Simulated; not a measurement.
# Gaps and decay in NaH/NaF stacks, part 4 of 4

Wanted: band edges and complex bands along the stacking of NaH/NaF. The crystals are NaH rock salt(001) and NaF rock salt(001), on a common net of side 3.422 Å (+0.0 % and +3.0 % against typed lattice constants near PBE's). Layer spacings come from each crystal relaxed along the normal on that net, and the joins take the mean spacing. The stacks are then relaxed. The first steps treat the bulk crystals alone.

PBE DFT, plane waves, PAW files (the session's first sound run).

So far. Step 10 (Band edges of the superlattice, atomic layers of each …): For the gap on the k-mesh, step 7 gave 3.38 eV; this run, with 12 atoms and atomic layers of each crystal 3×3, gives 3.54 eV. Step 11 (Minibands and complex bands along the stacking, atomic …): At the listed wavevectors the last open channel is at -0.78 eV and the next at +3.54 eV on the grid, wider than the gap, since narrow bands can fall between grid energies.

## 12. Relaxing the interfaces, stack NaH 4 / NaF 4, atomic layers of each crystal 4×4

This step: PBE DFT, plane waves, PAW files.

System of this step: NaH (4) / NaF (4). The cell holds 16 atoms: 4 H, 8 Na and 4 F. Cell: a = 3.422 Å, b = 3.422 Å, c = 18.939 Å, α = 90.0°, β = 90.0°, γ = 90.0°. Regions: 0: NaH, 8 atoms (4 H and 4 Na); 1: NaF, 8 atoms (4 F and 4 Na). The structure's axis is c.

The stack is relaxed at a fixed cell, since the spacings at the joins were only estimated. The total length stays as laid.

input.yaml reads:

```yaml
crystal:
  lattice:
    - [3.422, 0.0, 0.0]
    - [0.0, 3.422, 0.0]
    - [0.0, 0.0, 18.9391680378]
  atoms:
    - { symbol: H, position: [0.0, 0.0, 0.0] }
    - { symbol: Na, position: [0.5, 0.5, 0.0] }
    - { symbol: H, position: [0.5, 0.5, 0.1275736159] }
    - { symbol: Na, position: [0.0, 0.0, 0.1275736159] }
    - { symbol: H, position: [0.0, 0.0, 0.2551472318] }
    - { symbol: Na, position: [0.5, 0.5, 0.2551472318] }
    - { symbol: H, position: [0.5, 0.5, 0.3827208478] }
    - { symbol: Na, position: [0.0, 0.0, 0.3827208478] }
    - { symbol: F, position: [0.0, 0.0, 0.5077208478] }
    - { symbol: Na, position: [0.5, 0.5, 0.5077208478] }
    - { symbol: F, position: [0.5, 0.5, 0.6301472318] }
    - { symbol: Na, position: [0.0, 0.0, 0.6301472318] }
    - { symbol: F, position: [0.0, 0.0, 0.7525736159] }
    - { symbol: Na, position: [0.5, 0.5, 0.7525736159] }
    - { symbol: F, position: [0.5, 0.5, 0.875] }
    - { symbol: Na, position: [0.0, 0.0, 0.875] }
kpoints:
  mp_grid: { grid: [8, 8, 2] }
scf:
  occupations: { method: fixed }
  max_iter: 120
hamiltonian:
  xc: pbe
output:
  eigenvalues: false
  forces: true
relax:
  f_tol: 0.02
  max_steps: 40
```

On the command line:

```sh
$ dft run input.yaml --threads 4 --pin off --max-ram 10240MiB --backend cpu --events-out ev --progress --plain --runs-dir out
```

Numbers of over 12 decimals in the logs are rounded to 6 here.

Output:

```text
[...]
Crystal: 16 atoms, lattice volume = 221.779 Å³
Basis set: ecut = 420 eV, 4331 PW (Γ), exchange–correlation on 48×48×256 points (8 copies of the dense FFT grid, shifted against one another)
Bands: 68, of which v1, the nominal top of the filled ones, is band 52 counted from 1 (51 counted from 0)
Symmetry: 16 space group operations
[...]
k-points: 30 of 128
[...]
- { symbol: H, position: [0.5, 0.5, 0.382249] }
    - { symbol: Na, position: [0, 0, 0.382881] }
    - { symbol: F, position: [0, 0, 0.507432] }
    - { symbol: Na, position: [0.5, 0.5, 0.507860] }
    - { symbol: F, position: [0.5, 0.5, 0.630264] }
    - { symbol: Na, position: [0, 0, 0.629985] }
    - { symbol: F, position: [0, 0, 0.752457] }
    - { symbol: Na, position: [0.5, 0.5, 0.752736] }
    - { symbol: F, position: [0.5, 0.5, 0.875289] }
    - { symbol: Na, position: [0, 0, 0.874861] }
[...]
[key lines of the parts left out:]
SCF converged after 6 iterations
Free energy (F): -15200.381362 eV
Fermi energy:    1.936581 eV
```

Run time: 11 s. Hardware: 4 threads of Arm Neoverse V1, shared host; peak memory 0.77 GiB.

Relaxation path:

```tsv
step	energy less that of the first step (eV)	largest force component (eV/Å)
1	0.0000	0.0487
2	0.0006	0.0531
3	-0.0007	0.0137
```

Relaxation step 2 was tried and not accepted.

Forces are held to the 16 operations that the run works with; a distortion that breaks them can't arise in this run.

The largest force component on a free atom ends at 0.014 eV/Å.

## 13. Band edges of the superlattice, atomic layers of each crystal 4×4, k-mesh 8×8×2

Another period, with its own band edges.

input.yaml reads:

```yaml
crystal:
  lattice:
    - [3.422, 0.0, 0.0]
    - [0.0, 3.422, 0.0]
    - [0.0, 0.0, 18.9391680378]
  atoms:
    - { symbol: H, position: [0.0, 0.0, 0.0004718553] }
    - { symbol: Na, position: [0.5, 0.5, -0.0001601727] }
    - { symbol: H, position: [0.5, 0.5, 0.1275102393] }
    - { symbol: Na, position: [0.0, 0.0, 0.1275544894] }
    - { symbol: H, position: [0.0, 0.0, 0.2552106085] }
    - { symbol: Na, position: [0.5, 0.5, 0.2551663583] }
    - { symbol: H, position: [0.5, 0.5, 0.3822489924] }
    - { symbol: Na, position: [0.0, 0.0, 0.3828810205] }
    - { symbol: F, position: [0.0, 0.0, 0.5074315508] }
    - { symbol: Na, position: [0.5, 0.5, 0.5078601964] }
    - { symbol: F, position: [0.5, 0.5, 0.6302637719] }
    - { symbol: Na, position: [0.0, 0.0, 0.6299852211] }
    - { symbol: F, position: [0.0, 0.0, 0.7524570759] }
    - { symbol: Na, position: [0.5, 0.5, 0.7527356267] }
    - { symbol: F, position: [0.5, 0.5, 0.875289297] }
    - { symbol: Na, position: [0.0, 0.0, 0.8748606514] }
kpoints:
  mp_grid: { grid: [8, 8, 2] }
  band_path: { path: [VBM, CBM], npoints: 24 }
scf:
  occupations: { method: fixed }
  max_iter: 120
hamiltonian:
  xc: pbe
output:
  eigenvalues: true
  write_potential: true
  write_density: true
  volumetric_format: npy
```

Output:

```text
[...]
Crystal: 16 atoms, lattice volume = 221.779 Å³
Basis set: ecut = 420 eV, 4331 PW (Γ)
Bands: 68, of which v1, the nominal top of the filled ones, is band 52 counted from 1 (51 counted from 0)
Symmetry: 16 space group operations
[...]
k-points: 30 of 128
[...]
--- Band table (eV; the first three rows and the last of 30) ---
  k-point 0: bands = [... 48 lower, -0.8494, -0.4796, 0.3895, 1.3505, 5.3684, 6.3019, 6.8646, 8.4274, ... 12 higher]
  k-point 1: bands = [... 48 lower, -0.8494, -0.5230, 0.4055, 1.3445, 5.4183, 6.0907, 7.4131, 7.5822, ... 12 higher]
  k-point 2: bands = [... 48 lower, -0.8646, -0.3588, 0.5217, 1.4325, 5.6750, 6.5113, 7.0368, 8.3737, ... 12 higher]
  k-point 29: bands = [... 48 lower, 1.8445, 1.8445, 1.9375, 1.9375, 6.8493, 6.8493, 7.5479, 7.5479, ... 12 higher]
[key lines of the parts left out:]
SCF converged after 6 iterations
Free energy (F): -15200.381367 eV
Fermi energy:    1.937561 eV
```

The job ended after 27 s (4 threads; peak memory 0.74 GiB; 1.7 min of CPU time).

Electronic bands along the path, in eV, zero at the Fermi level (highest filled level under fixed occupations); v1 is the highest filled band, c1 the lowest empty one:

```tsv
point	v4	v3	v2	v1	c1	c2	c3	c4
VBM	-0.09	-0.09	0.00	0.00	4.91	4.91	5.61	5.61
halfway	-1.98	-1.41	-0.71	-0.15	5.48	5.67	5.83	6.30
CBM	-2.79	-2.42	-1.55	-0.59	3.43	4.36	4.93	6.49
```

The searched edges give 3.43 eV, as on the mesh.

## 14. Minibands and complex bands along the stacking, atomic layers of each crystal 4×4, k-mesh 8×8×2

This step: PBE DFT, plane waves, PAW files; complex bands by layer matching along the plane's normal.

The whole cell is now the period, so open channels are minibands and Im kz is the decay through the stack.

Edit input.yaml of step 13 so:

```diff
@@ -24,3 +24,2 @@
   mp_grid: { grid: [8, 8, 2] }
-  band_path: { path: [VBM, CBM], npoints: 24 }
 scf:
@@ -32,4 +31,6 @@
   eigenvalues: true
-  write_potential: true
-  write_density: true
-  volumetric_format: npy
+  transmission:
+    leads: [[0, 0]]
+    kpoints: [[0.0, 0.0], [-0.5, -0.5]]
+    e_range: [-1.5, 4.93]
+    de: 0.09
```

Output:

```text
[...]
Crystal: 16 atoms, lattice volume = 221.779 Å³
Basis set: ecut = 420 eV, 4331 PW (Γ)
Bands: 68, of which v1, the nominal top of the filled ones, is band 52 counted from 1 (51 counted from 0)
Symmetry: 16 space group operations
[...]
k-points: 30 of 128
[...]
k-point 29: bands = [... 48 lower, 1.8445, 1.8445, 1.9375, 1.9375, 6.8493, 6.8493, 7.5479, 7.5479, ... 12 higher]
--- Transmission ---
  basis      : 101 plane waves across, 24 finite elements along
  points     : 2, as listed
[...]
crystal 0  : H4Na8F4, at the sites [0, 0], period 18.9392 Å: whole cells are its period
[...]
channels       : 0.000000e0 a spin
[...]
slowest decay  : 0.3748 /Å at (0.0000, 0.0000)
[key lines of the parts left out:]
SCF converged after 6 iterations
Free energy (F): -15200.381367 eV
Fermi energy:    1.937561 eV
```

Wall time 12 s (4 threads); peak memory 0.74 GiB; 48 s of CPU time.

Lower lead, k parallel (0, 0); values up to 0.9516 1/Å, a degenerate pair printed once or twice; energies at which all values exceed this have no row. The Im kz of the slowest decaying states by energy, zero at the highest filled level on the SCF mesh:

```tsv
energy (eV)	Im kz of the slowest decaying states (Å⁻¹)
-1.50	0.124
-1.32	0.217
-1.05	0.252
-0.87	0.250
-0.60	0.0949
-0.42	0.262
-0.15	0.325
0.03	0.348
0.30	0.371
0.48	0.380
0.66	0.387
0.93	0.392
1.11	0.392
1.38	0.388
1.56	0.382
1.83	0.370
2.01	0.359
2.28	0.338
2.46	0.320
2.73	0.287
2.91	0.258
3.09	0.220
3.36	0.118
3.54	0.0885
3.81	0.117
3.99	0.0924
4.26	-
4.44	0.0480
4.71	0.0615
4.89	0.0298
```

At +1.74 eV, the grid energy nearest the filling level (the middle of the gap on the SCF mesh), the slowest state at the listed wavevectors decays with κ = 0.375 Å⁻¹, its amplitude falling by e over 2.7 Å.

## 15. A repeat with changed settings

This step: PBE DFT, plane waves, PAW files; complex bands by layer matching along the plane's normal; changed: output.transmission.kpoints = [[0, 0]], output.transmission.kmesh = [4, 4].

This run repeats an earlier one, its twin (the minibands run), with two settings changed (output.transmission.kpoints, output.transmission.kmesh; files written aside). The setting was drawn as a possible misstep, on purpose.

Edit input.yaml of step 14 so:

```diff
@@ -33,4 +33,5 @@
     leads: [[0, 0]]
-    kpoints: [[0.0, 0.0], [-0.5, -0.5]]
+    kpoints: [[0, 0]]
     e_range: [-1.5, 4.93]
     de: 0.09
+    kmesh: [4, 4]
```

Output:

```text
Error: inconsistent input (output.transmission.kmesh, output.transmission.kpoints): both name the wavevectors across the current: give one
```

Run time: 0.05 s. Hardware: 4 threads; peak memory 0.071 GiB.

The input was rejected at the start.

The program's message: “Error: inconsistent input (output.transmission.kmesh, output.transmission.kpoints): both name the wavevectors across the current: give one”

The change that led to it: output.transmission.kpoints = [[0, 0]] and output.transmission.kmesh = [4, 4].

## 16. Summary of results

```yaml
gap_1_3_layers: 3.38 eV
gap_3_3_layers: 3.54 eV
gap_4_4_layers: 3.43 eV
least_decay_at_plus_1p65_ev_listed_points_1_3_layers: 0.407 Å⁻¹
least_decay_at_plus_1p74_ev_listed_points_3_3_layers: 0.376 Å⁻¹
least_decay_at_plus_1p74_ev_listed_points_4_4_layers: 0.375 Å⁻¹
```

What this shows: The gap is smallest for 1+3 layers and largest for 3+3, a spread of 0.16 eV (3.38 to 3.54 eV). Only the first crystal's layer differs between these two. Thickening the first crystal alone, from 1 to 3 planes, takes the gap from 3.38 to 3.54 eV. A semilocal functional narrows gaps.

[Logs are printed without paths, hosts, clocks, repeated set-up lines and the standing remarks that a program may print on its own settings, such as how far it seeks lower states.]

[Hosts, paths, dates, database ids (printed as entryN), source tags and the programs' standing remarks are cut or masked in the printed files.]
